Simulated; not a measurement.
# Random wurtzite alloy of AlN and GaN (72 atoms) in motion

Wanted: a short trajectory of random wurtzite alloy of AlN and GaN (72 atoms) with its pair distributions.

Program: an electronic-structure code. Level of theory: Kohn-Sham DFT, revPBE, PAW (set soft_2), plane waves. Results are calculated unless marked as measured.

### Step 1. The structure

The cell holds 72 atoms: 22 Ga, 36 N and 14 Al. Its edges and angles: a = 9.477 Å, b = 9.477 Å, c = 10.212 Å, α = 90.0°, β = 90.0°, γ = 120.0°. It derives from AlN (wurtzite) and GaN, repeated 3×3×2. Wurtzite AlN, 3 x 3 x 2 conventional cells, 22 of 36 Al sites given to Ga at random (x = 0.611), lattice by Vegard's rule (a = 3.159 Å, c = 5.106 Å); not relaxed, displaced by a Gaussian of 0.02 Å.

As a file:

```xyz
72
Lattice="9.4773 0.0000 0.0000 -4.7386 8.2076 0.0000 0.0000 0.0000 10.2122" Properties=species:S:1:pos:R:3 pbc="T T T"
Ga    0.0066    0.0172    0.0108
N    -0.0149    1.8474    0.6221
Al   -0.0002    1.8234    2.5340
N     9.4392    0.0129    3.1597
Ga    0.0061    0.0131    5.0972
N    -0.0258    1.8421    5.7284
Al   -0.0129    1.8382    7.6311
N     0.0059    0.0387    8.2678
Ga    7.8772    2.7608    0.0045
N    -1.6239    4.5330    0.6202
Ga   -1.5978    4.5523    2.5378
N     7.8807    2.7459    3.1789
Ga   -1.5839    2.7721    5.0701
N    -1.5838    4.5534    5.7358
Al   -1.6041    4.5317    7.6584
N     7.8855    2.7493    8.2701
Ga    6.2909    5.4579   10.1852
N    -3.1556    7.2850    0.6009
Al   -3.1782    7.2992    2.5918
N     6.2977    5.4547    3.1646
Ga    6.2744    5.4492    5.1323
N    -3.1547    7.2939    5.7466
Ga   -3.1328    7.3056    7.6498
N    -3.1600    5.5017    8.2483
Al    3.1908    0.0086    0.0056
N     3.1821    1.8281    0.6122
Al    3.1575    1.8634    2.5346
N    -1.5992    8.1979    3.1898
Ga   -1.5673    8.1917    5.1270
N     3.1765    1.8004    5.7050
Al    3.1682    1.8222    7.6493
N     3.1442    0.0002    8.2982
Al    1.6152    2.7298   10.2061
N     1.5788    4.5819    0.6322
Al    1.5902    4.5333    2.5438
N     1.5733    2.7645    3.2012
Ga    1.5984    2.7545    5.1281
N     1.5988    4.6141    5.7208
Ga    1.6195    4.5926    7.6782
N     1.5902    2.7553    8.2466
Ga   -0.0345    5.4696   10.2006
N    -0.0010    7.2951    0.6682
Ga   -0.0135    7.2732    2.5538
N    -0.0141    5.4705    3.1661
Al   -0.0045    5.4627    5.1088
N    -0.0305    7.2902    5.7400
Ga    0.0065    7.3181    7.6470
N     0.0199    5.4965    8.2695
Ga    6.3374    0.0281    0.0183
N     6.3318    1.8480    0.5860
Ga    6.3322    1.8256    2.5362
N     1.6039    8.1924    3.1902
Ga    6.3116    0.0311    5.1329
N     6.2775    1.8534    5.7507
Ga    6.3702    1.8103    7.6948
N     6.3192    0.0287    8.2794
Al    4.7312    2.7334   10.1944
N     4.7288    4.5610    0.6419
Al    4.7209    4.5428    2.5443
N     4.7518    2.7298    3.1583
Ga    4.7265    2.7302    5.0738
N     4.7425    4.5813    5.7328
Al    4.7207    4.5542    7.6476
N     4.7290    2.7213    8.2923
Ga    3.1492    5.4703    0.0161
N     3.1621    7.3550    0.6159
Ga    3.1569    7.2757    2.5471
N     3.1779    5.4634    3.1692
Al    3.1872    5.4246    5.1352
N     3.1845    7.2891    5.6863
Ga    3.1498    7.3019    7.6464
N     3.1405    5.4637    8.2779
```

What the set-up can't give: The host structure and its lattice constant were typed by rule, without a check against the phase diagram. Sampling is at Γ alone, for a cell whose shortest periodic width is 8 Å.

### Step 2. Dynamics at 300 K

A Nosé–Hoover thermostat steers the temperature while disturbing the dynamics little. The time step is 1.0 fs.

The input, input.yaml:

```yaml
crystal:
  lattice:
    - [9.4773, 0.0, 0.0]
    - [-4.73865, 8.20758, 0.0]
    - [0.0, 0.0, 10.2122]
  atoms:
    - { symbol: Ga, position: [0.00175, 0.0021, 0.00106] }
    - { symbol: "N", position: [0.11097, 0.22509, 0.06092] }
    - { symbol: Al, position: [0.11106, 0.22216, 0.24813] }
    - { symbol: "N", position: [0.99677, 0.00157, 0.3094] }
    [... 62 atom lines left out ...]
    - { symbol: Ga, position: [0.77633, 0.88646, 0.24942] }
    - { symbol: "N", position: [0.66814, 0.66565, 0.31033] }
    - { symbol: Al, position: [0.66676, 0.66092, 0.50285] }
    - { symbol: "N", position: [0.78006, 0.88809, 0.55681] }
    - { symbol: Ga, position: [0.77718, 0.88965, 0.74875] }
    - { symbol: "N", position: [0.66422, 0.66569, 0.81059] }
kpoints:
  mp_grid: { grid: [1, 1, 1] }
hamiltonian:
  xc: revpbe
scf:
  occupations: { method: fermi_dirac, width: 0.025 }
output:
  forces: true
md:
  timestep: 1.0
  n_steps: 378
  ensemble: nvt_nose_hoover
  temperature: 300
  initial_velocities: maxwell_boltzmann
  seed: 4249
```

Run with:

```console
$ dft run input.yaml --threads 4 --pin off --max-ram 8192MiB --backend cpu --events-out ev --progress --plain --runs-dir out
```

Numbers of over 12 decimals in the logs are rounded to 6 here.

The log of the run:

```text
Warning: md: disabling space-group detection — thermal motion breaks the input geometry's symmetry, so no spatial operation reduces the k-mesh or symmetrises the density; time reversal is kept, so that k and −k are solved as one point where they differ and the mesh holds both, and exact exchange and, on two spinor components, a DFT+U term hold to it where the run has them: [...]
Engine: dft, aarch64-unknown-linux-gnu
Pseudopotentials: kind: paw
Pseudopotential: Ga, paw, valence charge 13, recommended cutoff 420 eV (normal), Ga.paw
Pseudopotential: N, paw, valence charge 5, recommended cutoff 420 eV (normal), N.paw
Pseudopotential: Al, paw, valence charge 3, recommended cutoff 420 eV (normal), Al.paw
Functional definition: revPBE
  parameter kappa = 1.245
  parameter beta = 0.066725
  exchange = pbe_x(kappa = kappa, mu = beta*pi^2/3)
  correlation = pbe_c(beta = beta)
Crystal: 72 atoms, lattice volume = 794.363 Å³
Basis set: ecut = 420 eV, 15467 PW (Γ), exchange–correlation on 128×128×144 points (8 copies of the dense FFT grid, shifted against one another)
Bands: 326, of which v1, the nominal top of the filled ones, is band 254 counted from 1 (253 counted from 0)
Symmetry: 1 space group operations
k-points: 1
Non-local potential: Ga, projectors of the file, l = 0: 2, l = 1: 2, l = 2: 3, l = 3: 1
Non-local potential: N, projectors of the file, l = 0: 2, l = 1: 2, l = 2: 1
Non-local potential: Al, projectors of the file, l = 0: 2, l = 1: 2, l = 2: 1
PAW form: soft (Blöchl's): semilocal exchange-correlation on the pseudo side does not see the compensation charge
PAW frozen core: Ga, regenerated for the run's functional, and the local potential with it (the file was generated under x = pbe(κ = 0.804, μ = 0.219515), c = pbe(β = 0.066725))
PAW frozen core: N, regenerated for the run's functional, and the local potential with it (the file was generated under x = pbe(κ = 0.804, μ = 0.219515), c = pbe(β = 0.066725))
PAW frozen core: Al, regenerated for the run's functional, and the local potential with it (the file was generated under x = pbe(κ = 0.804, μ = 0.219515), c = pbe(β = 0.066725))
PAW one-centre angular grid: Ga, 590 points (default); XC on 64 Gauss nodes
PAW one-centre angular grid: N, 110 points (default); XC on 64 Gauss nodes
PAW one-centre angular grid: Al, 110 points (default); XC on 64 Gauss nodes
Initial density: superposition of atomic densities (neutral atoms: chi_scale 0, normalization atom), corrected by the library's trained network
Initial wavefunctions: pseudopotential atomic-orbital guess
Functional: x = revpbe(κ = 1.245, μ = 0.219515), c = pbe(β = 0.066725)
SCF iter   1: F=—  HF=-104781.140623 eV  |F-HF|=—  |Δ(HF+E_count)|=         —  Δρ=6.42e-3  dr2=3.28e-1  ethr=1.77e-3  ⟨swp⟩=6.0  Hψ=1265  notcnv=0  defer=2
preconditioner: auto → Resta (q_TF=auto, 2.532 Å⁻¹)  ε∞=4.5  [insulator: Δε(μ)=2.732 eV  Ē_g=15.940 eV  σ=0.025 eV  W_gap=1.00  n_scr=212 (ndim 8)  ℏωp=29.7 eV  f_vac=0.000  D(μ)=0.00/eV (n_scr^D=0)  ε∞_Penn≈4.5]
SCF iter   2: F=—  HF=-104781.067151 eV  |F-HF|=—  |Δ(HF+E_count)|=   7.35e-2  Δρ=2.76e-3  dr2=3.91e-2  ethr=6.46e-5  ⟨swp⟩=2.0  Hψ=625  notcnv=0  defer=66
SCF iter   3: F=—  HF=-104781.068508 eV  |F-HF|=—  |Δ(HF+E_count)|=   1.36e-3  Δρ=1.26e-3  dr2=9.06e-3  ethr=7.71e-6  ⟨swp⟩=2.0  Hψ=508  notcnv=0  defer=66
SCF iter   4: F=—  HF=-104781.071202 eV  |F-HF|=—  |Δ(HF+E_count)|=   2.69e-3  Δρ=3.21e-4  dr2=6.67e-4  ethr=1.78e-6  ⟨swp⟩=2.0  Hψ=475  notcnv=0  defer=66
SCF iter   5: F=—  HF=-104781.071111 eV  |F-HF|=—  |Δ(HF+E_count)|=   9.12e-5  Δρ=1.37e-4  dr2=1.27e-4  ethr=1.31e-7  ⟨swp⟩=2.0  Hψ=513  notcnv=0  defer=66
SCF iter   6: F=—  HF=-104781.071278 eV  |F-HF|=—  |Δ(HF+E_count)|=   1.67e-4  Δρ=4.56e-5  dr2=1.63e-5  ethr=2.51e-8  ⟨swp⟩=2.0  Hψ=514  notcnv=0  defer=66
SCF iter   7: F=—  HF=-104781.069791 eV  |F-HF|=—  |Δ(HF+E_count)|=   1.49e-3  Δρ=1.72e-5  dr2=2.44e-6  ethr=3.20e-9  ⟨swp⟩=2.0  Hψ=514  notcnv=0  defer=66
SCF iter   8: F=—  HF=-104781.069793 eV  |F-HF|=—  |Δ(HF+E_count)|=   1.45e-6  Δρ=4.78e-6  dr2=1.93e-7  ethr=4.81e-10  ⟨swp⟩=2.0  Hψ=580  notcnv=0  defer=66
SCF iter   9: F=—  HF=-104781.069793 eV  |F-HF|=—  |Δ(HF+E_count)|=   1.47e-7  Δρ=3.20e-6  dr2=7.96e-8  ethr=1.42e-11  ⟨swp⟩=4.0  Hψ=946  notcnv=0
SCF iter  10: F=-104781.069793 eV  HF=-104781.069793 eV  |F-HF|=1.28e-9  |Δ(HF+E_count)|=   1.18e-8  Δρ=5.60e-7  dr2=1.61e-9  ethr=1.42e-11  ⟨swp⟩=3.0  Hψ=838  notcnv=0
SCF 1 converged in 10 iterations: F = -104781.069793 eV  dr2 = 1.61e-9
  greatest PAW one-centre occupation: 0.995 electrons in one spin orbital (limit 2), on the Ga atom at site 38 (counted from 0), in its partial waves of l = 2
md step     0: t =     0.00 fs  T =   300.0 K  F+E_penalty+E_count = -104781.06979303 eV  E_kin = 2.753238 eV  conserved = -104778.31655505 eV  (10 SCF iters)
[... from here on, the SCF cycles and remarks between the steps are left out ...]
md step     1: t =     1.00 fs  T =   295.9 K  F+E_penalty+E_count = -104781.03222922 eV  E_kin = 2.715885 eV  conserved = -104778.31634516 eV  (7 SCF iters)
md step     2: t =     2.00 fs  T =   291.4 K  F+E_penalty+E_count = -104780.99045931 eV  E_kin = 2.674344 eV  conserved = -104778.31612420 eV  (7 SCF iters)
[...]
md step     6: t =     6.00 fs  T =   275.4 K  F+E_penalty+E_count = -104780.84242212 eV  E_kin = 2.527060 eV  conserved = -104778.31562645 eV  (3 SCF iters)
md step     7: t =     7.00 fs  T =   272.9 K  F+E_penalty+E_count = -104780.81996304 eV  E_kin = 2.504715 eV  conserved = -104778.31566417 eV  (3 SCF iters)
md step     8: t =     8.00 fs  T =   271.2 K  F+E_penalty+E_count = -104780.80382002 eV  E_kin = 2.488664 eV  conserved = -104778.31576676 eV  (3 SCF iters)
md step     9: t =     9.00 fs  T =   269.9 K  F+E_penalty+E_count = -104780.79240939 eV  E_kin = 2.477343 eV  conserved = -104778.31591801 eV  (2 SCF iters)
md step    10: t =    10.00 fs  T =   269.0 K  F+E_penalty+E_count = -104780.78336764 eV  E_kin = 2.468414 eV  conserved = -104778.31609623 eV  (7 SCF iters)
md step    11: t =    11.00 fs  T =   268.0 K  F+E_penalty+E_count = -104780.77390431 eV  E_kin = 2.459112 eV  conserved = -104778.31627475 eV  (3 SCF iters)
md step    12: t =    12.00 fs  T =   266.6 K  F+E_penalty+E_count = -104780.76121648 eV  E_kin = 2.446663 eV  conserved = -104778.31642799 eV  (3 SCF iters)
md step    13: t =    13.00 fs  T =   264.6 K  F+E_penalty+E_count = -104780.74290827 eV  E_kin = 2.428696 eV  conserved = -104778.31653163 eV  (3 SCF iters)
md step    14: t =    14.00 fs  T =   261.9 K  F+E_penalty+E_count = -104780.71735147 eV  E_kin = 2.403601 eV  conserved = -104778.31656733 eV  (3 SCF iters)
md step    15: t =    15.00 fs  T =   258.3 K  F+E_penalty+E_count = -104780.68393703 eV  E_kin = 2.370776 eV  conserved = -104778.31653201 eV  (2 SCF iters)
md step    16: t =    16.00 fs  T =   254.0 K  F+E_penalty+E_count = -104780.64318369 eV  E_kin = 2.330739 eV  conserved = -104778.31642676 eV  (3 SCF iters)
md step    17: t =    17.00 fs  T =   249.0 K  F+E_penalty+E_count = -104780.59669486 eV  E_kin = 2.285087 eV  conserved = -104778.31626268 eV  (2 SCF iters)
md step    18: t =    18.00 fs  T =   243.7 K  F+E_penalty+E_count = -104780.54697171 eV  E_kin = 2.236303 eV  conserved = -104778.31606018 eV  (3 SCF iters)
md step    19: t =    19.00 fs  T =   238.4 K  F+E_penalty+E_count = -104780.49711374 eV  E_kin = 2.187468 eV  conserved = -104778.31584225 eV  (2 SCF iters)
md step    20: t =    20.00 fs  T =   233.4 K  F+E_penalty+E_count = -104780.45044686 eV  E_kin = 2.141886 eV  conserved = -104778.31563524 eV  (7 SCF iters)
md step    21: t =    21.00 fs  T =   229.1 K  F+E_penalty+E_count = -104780.41012521 eV  E_kin = 2.102694 eV  conserved = -104778.31546348 eV  (3 SCF iters)
md step    22: t =    22.00 fs  T =   225.8 K  F+E_penalty+E_count = -104780.37875560 eV  E_kin = 2.072482 eV  conserved = -104778.31534746 eV  (3 SCF iters)
md step    23: t =    23.00 fs  T =   223.7 K  F+E_penalty+E_count = -104780.35808939 eV  E_kin = 2.052997 eV  conserved = -104778.31529995 eV  (3 SCF iters)
[...]
md step   371: t =   371.00 fs  T =   324.8 K  F+E_penalty+E_count = -104780.14939309 eV  E_kin = 2.980887 eV  conserved = -104778.31488355 eV  (3 SCF iters)
md step   372: t =   372.00 fs  T =   326.7 K  F+E_penalty+E_count = -104780.16567308 eV  E_kin = 2.998599 eV  conserved = -104778.31498043 eV  (3 SCF iters)
md step   373: t =   373.00 fs  T =   328.4 K  F+E_penalty+E_count = -104780.17955518 eV  E_kin = 3.013869 eV  conserved = -104778.31508526 eV  (3 SCF iters)
md step   374: t =   374.00 fs  T =   329.6 K  F+E_penalty+E_count = -104780.18947318 eV  E_kin = 3.025136 eV  conserved = -104778.31518793 eV  (3 SCF iters)
md step   375: t =   375.00 fs  T =   330.3 K  F+E_penalty+E_count = -104780.19391162 eV  E_kin = 3.030890 eV  conserved = -104778.31527594 eV  (3 SCF iters)
md step   376: t =   376.00 fs  T =   330.1 K  F+E_penalty+E_count = -104780.19159042 eV  E_kin = 3.029863 eV  conserved = -104778.31533485 eV  (3 SCF iters)
md step   377: t =   377.00 fs  T =   329.2 K  F+E_penalty+E_count = -104780.18166867 eV  E_kin = 3.021222 eV  conserved = -104778.31535208 eV  (3 SCF iters)
md step   378: t =   378.00 fs  T =   327.4 K  F+E_penalty+E_count = -104780.16394129 eV  E_kin = 3.004770 eV  conserved = -104778.31531868 eV  (7 SCF iters)
SCF converged after 7 iterations
Free energy (F): -104780.163941 eV
Harris-Foulkes:  -104780.163941 eV  (|F-HF|=1.09e-9)
Internal energy: -104780.163941 eV  (E = F + TS)
E sigma→0 (E₀):  -104780.163941 eV
Fermi energy:    10.263131 eV
--- Per-component energies (eV) ---
  E_band       = 14.484188
  E_kinetic    = 7696.041649
  E_local      = -53539.981150  (includes V_loc(G=0)·N_el)
  E_nonlocal   = 11191.643263
  E_hartree    = 24530.520312
  E_xc         = -4267.390728
  E_vxc        = -4463.290882  (∫ρ·V_xc dr)
  E_paw        = -55137.818810  (= ΣΔE_a)
  E_vpaw       = -9930.973292  (= ΣTr[D̂ρ^β])
  E_aug_tail   = 0.001714  (compensation charges beyond the density's cutoff)
  E_ewald      = -35250.514422
  E_core_change = -2.665770  (= ΣΔE_core)
  E_smearing   = -0.000000  (= −TS)
  E_closure    = 0.000000  (closes the sum)
  Σ components = -104780.163941   (vs F -104780.163941, Δ=0.00e0)
--- Forces (eV/Å), atoms counted from 1 ---
  atom   1  Ga    -0.04537354    -0.26802009     0.62442434
  atom   2  N     -0.05698580    -0.46969070     0.88465897
  atom   3  Al     2.50859317     0.55336005    -1.33620777
  atom   4  N     -0.50369990    -0.78859991     0.33182323
  atom   5  Ga     0.06032552    -0.21058011     0.36897954
  atom   6  N     -0.26142187    -0.69330315    -0.20096585
  atom   7  Al     0.89693126     0.59411408     0.44047424
  atom   8  N      0.11650176    -0.56436194     0.35482845
  atom   9  Ga    -0.28983573     1.49583573    -1.24491747
  atom  10  N      0.37793336    -0.85785448     1.39682901
  atom  11  Ga     0.53608444     0.50943205    -0.86998019
  atom  12  N     -1.23431366     0.51229034    -0.25813581
  atom  13  Ga    -0.35677733     1.31188956     0.03725813
  atom  14  N     -0.67745647    -0.23401417     0.01652348
[...]
atom  71  Ga     0.29089008     0.63682114     0.36230311
  atom  72  N     -1.17614580     0.75799474     0.02628647
  max |Σ_I F_I| component: 6.04e-5 eV/Å
--- MD trajectory: 378 steps, t = 0.0 → 378.0 fs ---
  final state: T = 327.4 K   F+E_penalty+E_count = -104780.16394129 eV   E_kin = 3.004770 eV
  conserved energy: peak-to-peak 4.190e-3 eV (5.819e-5 eV/atom) over 378.0 fs
```

Elapsed: 20 min, on 4 threads of Arm Neoverse V2, shared host; peak memory 1.2 GiB.

In the SCF lines HF is the Harris–Foulkes energy and dr2 the Hartree energy of the density residual, in eV; the loop may stop once dr2 is under the threshold and the program's other checks hold. Hψ counts applications of the Hamiltonian.

The program notes that it switched symmetry off.

Rows from the run:

```
time (fs)  T (K)  potential (meV/atom)  conserved (meV/atom)
      0.0    300                   0.0                  0.00
     25.0    223                  10.0                  0.02
     50.0    264                   5.7                  0.00
     76.0    255                   8.8                  0.01
    101.0    245                  12.5                  0.02
    126.0    277                  10.8                  0.03
    151.0    261                  14.4                  0.03
    176.0    255                  16.3                  0.04
    202.0    321                   8.8                  0.02
    227.0    287                  13.8                  0.01
    252.0    317                  10.7                  0.01
    277.0    290                  15.0                  0.02
    302.0    334                  10.2                  0.02
    328.0    274                  18.4                  0.04
    353.0    299                  15.6                  0.03
    378.0    327                  12.6                  0.02
```

Mean square displacement from the first frame to the last: Ga 0.0078 Å², N 0.013 Å², Al 0.0049 Å².

Mean square displacement against time lag:

| time lag (fs) | Al (Å²) | Ga (Å²) | N (Å²) |
| --- | --- | --- | --- |
| 1.0 | 2.6e-5 | 7.5e-6 | 5.9e-5 |
| 8.0 | 0.00157 | 4.7e-4 | 0.00349 |
| 16.0 | 0.00549 | 0.00177 | 0.0110 |
| 24.0 | 0.0100 | 0.00364 | 0.0165 |
| 40.0 | 0.0158 | 0.00794 | 0.0120 |
| 48.0 | 0.0169 | 0.00992 | 0.00867 |
| 55.0 | 0.0173 | 0.0114 | 0.00944 |
| 63.0 | 0.0172 | 0.0128 | 0.0139 |
| 71.0 | 0.0165 | 0.0138 | 0.0184 |
| 79.0 | 0.0153 | 0.0143 | 0.0196 |
| 87.0 | 0.0143 | 0.0144 | 0.0173 |
| 102.0 | 0.0138 | 0.0138 | 0.0125 |
| 110.0 | 0.0142 | 0.0132 | 0.0131 |
| 118.0 | 0.0142 | 0.0125 | 0.0150 |
| 126.0 | 0.0136 | 0.0119 | 0.0163 |
| 134.0 | 0.0125 | 0.0112 | 0.0162 |
| 142.0 | 0.0114 | 0.0106 | 0.0149 |
| 149.0 | 0.0104 | 0.0101 | 0.0134 |
| 165.0 | 0.00967 | 0.00908 | 0.0113 |
| 173.0 | 0.0103 | 0.00867 | 0.0116 |
| 181.0 | 0.0113 | 0.00834 | 0.0127 |
| 189.0 | 0.0124 | 0.00808 | 0.0137 |

Over the second half of 378 fs the temperature averages 302 K with swings of 24 K r.m.s. The conserved energy stays within 0.058 meV/atom, peak to peak. From first frame to last N has the largest mean square displacement, 0.013 Å² at the end; the farthest move is 0.20 Å. Over this window the atoms only vibrate about their places. The run spans 0.38 ps, too short for its means to be equilibrium values.

(Continued in part 2 of 2.)

[Logs are printed without paths, hosts, clocks, repeated set-up lines and the standing remarks that a program may print on its own settings, such as how far it seeks lower states.]

[Hosts, paths, dates, database ids (printed as entryN), source tags and the programs' standing remarks are cut or masked in the printed files.]
